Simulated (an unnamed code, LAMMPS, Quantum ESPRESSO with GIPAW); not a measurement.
# From 11B NMR to local structure in Al2B8Ca2Li4O19

The model is an aluminoborate glass of 35 atoms, Al2B8Ca2Li4O19, relaxed by DFT. Its 11B parameters were calculated by GIPAW (PBE, shifts against BF3·OEt2), field gradients by PAW.

Simulated spectrum: 11B fast MAS, 23.5 T (321.1 MHz), central transition to second order, lines broadened by 1.8 ppm; rigid lattice, with dipolar and J couplings and satellite transitions left out.

δ (ppm), intensity and a bar:
```
     26.8       0.00 
     25.8       0.00 
     24.7       0.00 
     23.7       0.00 
     22.6       0.00 
     21.6       0.01 
     20.6       0.02 #
     19.5       0.07 ##
     18.5       0.25 #######
     17.4       0.34 ##########
     16.4       0.29 #########
     15.3       0.35 ##########
     14.3       0.64 ###################
     13.2       0.82 ########################
     12.2       0.95 #############################
     12.1       0.95 #############################
     11.1       0.77 #######################
     10.1       0.36 ###########
      9.0       0.10 ###
      8.0       0.03 #
      6.9       0.02 #
      5.9       0.02 
      4.9       0.02 
      3.8       0.02 #
      2.8       0.08 ##
      1.7       0.40 ############
      1.1       0.53 ################
      0.7       0.47 ##############
     -0.4       0.46 ##############
     -1.4       1.00 ##############################
     -1.5       1.00 ##############################
     -2.5       0.45 ##############
     -3.5       0.07 ##
     -4.6       0.02 #
     -5.6       0.01 
     -6.7       0.01 
     -7.7       0.01 
     -8.8       0.00 
     -9.7       0.00
```

Well-separated maxima, weaker and overlapping ones left out (ppm: height): 17.4: 0.34, 12.1: 0.95, 1.1: 0.53, -1.5: 1.00.

| line | δ_iso (ppm) | span on the shift scale (ppm) | \|C_Q\| (MHz) | η_Q |
| --- | --- | --- | --- | --- |
| 1 | 19.1 | 33.5 | 2.65 | 0.33 |
| 2 | 15.5 | 24.2 | 2.36 | 0.35 |
| 3 | 14.7 | 4.4 | 2.63 | 0.02 |
| 4 | 13.0 | 7.5 | 2.42 | 0.10 |
| 5 | 12.9 | 36.1 | 2.49 | 0.37 |
| 6 | 1.2 | 6.1 | 0.56 | 0.54 |
| 7 | -1.1 | 10.3 | 0.87 | 0.58 |
| 8 | -1.6 | 6.0 | 0.43 | 0.44 |

Which structural unit stands behind each line?

In the model: B[3]: lines 1, 2, 3, 4, 5; B[4]: lines 6, 7, 8. The classes stand apart in shift or in quadrupolar coupling.

| atom | surroundings | further | mean bond (Å) | bridge angle (°) | δ_iso (ppm) |
| --- | --- | --- | --- | --- | --- |
| B10 | B[3] | next 1 Al, 1 B | 1.384 | 135 | 19.1 |
| B5 | B[3] | next 1 Al, 1 B | 1.381 | 138 | 15.5 |
| B3 | B[3] | next 1 Al, 2 B | 1.374 | 144 | 14.7 |
| B6 | B[3] | next 1 Al, 2 B | 1.384 | 142 | 13.0 |
| B8 | B[3] | next 2 B | 1.385 | 147 | 12.9 |
| B9 | B[4] | next 2 Al, 2 B | 1.494 | 133 | 1.2 |
| B7 | B[4] | next 1 Al, 3 B | 1.492 | 131 | -1.1 |
| B4 | B[4] | next 1 Al, 3 B | 1.484 | 141 | -1.6 |

Higher coordination shields B: the mean shift drops by 16 ppm for each further neighbour. Planar BO3 has the far larger coupling (P_Q 2.5 against 0.6 MHz), which broadens its line and pulls it towards the narrow BO4 line, the more so the weaker the magnet. Over the 5 sites of class B[3], δ_iso falls with the mean bridging angle, by 0.48 ppm for each degree (correlation -0.86; few points, so a rough guide). The shares of structural units belong to this one small cell, cooled at 20 K/ps, and are not those of a real glass; strain and the lack of motion tend to raise C_Q of tetrahedral and modifier sites. The cell's shape was held, which leaves principal stresses that differ by up to 7.8 GPa. The response used a single k-point, (¼, ¼, ¼). In tests on three oxide cells of about 25 atoms that left errors of 1 to 3.5 ppm on Si and Al, under 1 ppm on B, Li and H and 5 to 12 ppm on O (r.m.s., against a shifted 2×2×2 mesh); other nuclei were not tested. Spans missed by up to 10 ppm on Si and Al and by tens of ppm on O, so none are given for anions. The reference line of 11B has a scatter of 0.18 ppm.

Wall times in the study that this comes from, which may hold more runs than are used here (Li4Ca2Al2B8O19, 35 atoms), on shared hosts:

| program | run | level | k-mesh | cutoff | hardware | wall time |
| --- | --- | --- | --- | --- | --- | --- |
| LAMMPS | dynamics of 92694 steps in all | – | – | – | 1 thread of Intel Xeon at 2.80GHz (Skylake/Cascade Lake) | – |
| unnamed code | cell relaxation | PBE | 1×1×1 | 420 eV | 4 threads of Arm Neoverse V1 | 29 s |
| unnamed code | SCF and fields at the nuclei | PBE | 2×2×2 | 420 eV | 2 threads of Intel Xeon at 2.30GHz | 13 s |

Each time is that of one step. Some steps read the files of earlier runs, which need not all be listed here.

[Logs are printed without paths, hosts, clocks, repeated set-up lines and the standing remarks that a program may print on its own settings, such as how far it seeks lower states.]

[Hosts, paths, dates, database ids (printed as entryN), source tags and the programs' standing remarks are cut or masked in the printed files.]

[Where a shifted k mesh is named, it is that of the shielding runs; field gradients and relaxations by the unnamed code can have run on the unshifted mesh.]

[This study's Quantum ESPRESSO runs used a patched development version (8.0dev).]
